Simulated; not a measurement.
# Calculated records

A ladder of settings on twisted h-ZnO/Janus MoSSe double bilayer, 38.21° (70 atoms). The cell holds 70 atoms: 14 Zn, 14 O, 14 Mo, 14 S and 14 Se. Cell: a = 8.612 Å, b = 8.612 Å, c = 28.730 Å, α = 90.0°, β = 90.0°, γ = 120.0°. It derives from ZnO and MoSeS. h-ZnO (a = 3.29 A) under Janus MoSSe (a = 3.22 A), double bilayer, commensurate cell of 7 unit cells a layer, twist 38.21 deg, both strained to the mean lattice constant; facing atoms 3.44, 3.47, 3.36 A apart; 12 A of vacuum; flat layers, displaced by a Gaussian of 0.01 A. Regions: layer 1, 14 atoms (7 Zn and 7 O); layer 2, 14 atoms (7 Zn and 7 O); layer 3, 21 atoms (7 Mo, 7 S and 7 Se); layer 4, 21 atoms (7 Mo, 7 S and 7 Se). Vacuum lies along c. The calculation used Kohn-Sham DFT, PBE+D3(BJ), PAW (set soft_2), plane waves (and 3 further levels or steps), with cutoff 420 eV, 1×1×1 k-mesh, fixed occupations in one of its runs. The free energy per atom is -3043.4905 eV/atom, the r.m.s. force component is 0.1898 eV/Å and the spacing of highest filled and lowest empty level is 1.089 eV. The wall time of the 5 DFT runs is 5.7 min. It took 5 runs, 5.7 min in all on 4 threads of Arm Neoverse V2, shared host (the runs of this entry). Tightening the reference moves its forces by 7.1 % with cutting off the images along the normal, so it isn't converged in the treatment of images. No finished run tests a higher cutoff or a denser k-mesh on its own, so convergence there is open. Among the changes of functional, dispersion, potentials or spin set against this reference, functional BLYP+D3(BJ) moves the forces most, by 139 meV/Å r.m.s. (73 %). One k-point samples the zone, so gaps and level spacings can miss the band edges. The program's warnings: xc potential rough in thin density. The geometry was built by rule, was displaced at random and isn't relaxed at this level: its force components are 0.19 eV/Å r.m.s. Only the Γ point is sampled, in a cell whose shortest periodic width is 7 Å.

[Hosts, paths, dates, database ids (printed as entryN), source tags and the programs' standing remarks are cut or masked in the printed files.]
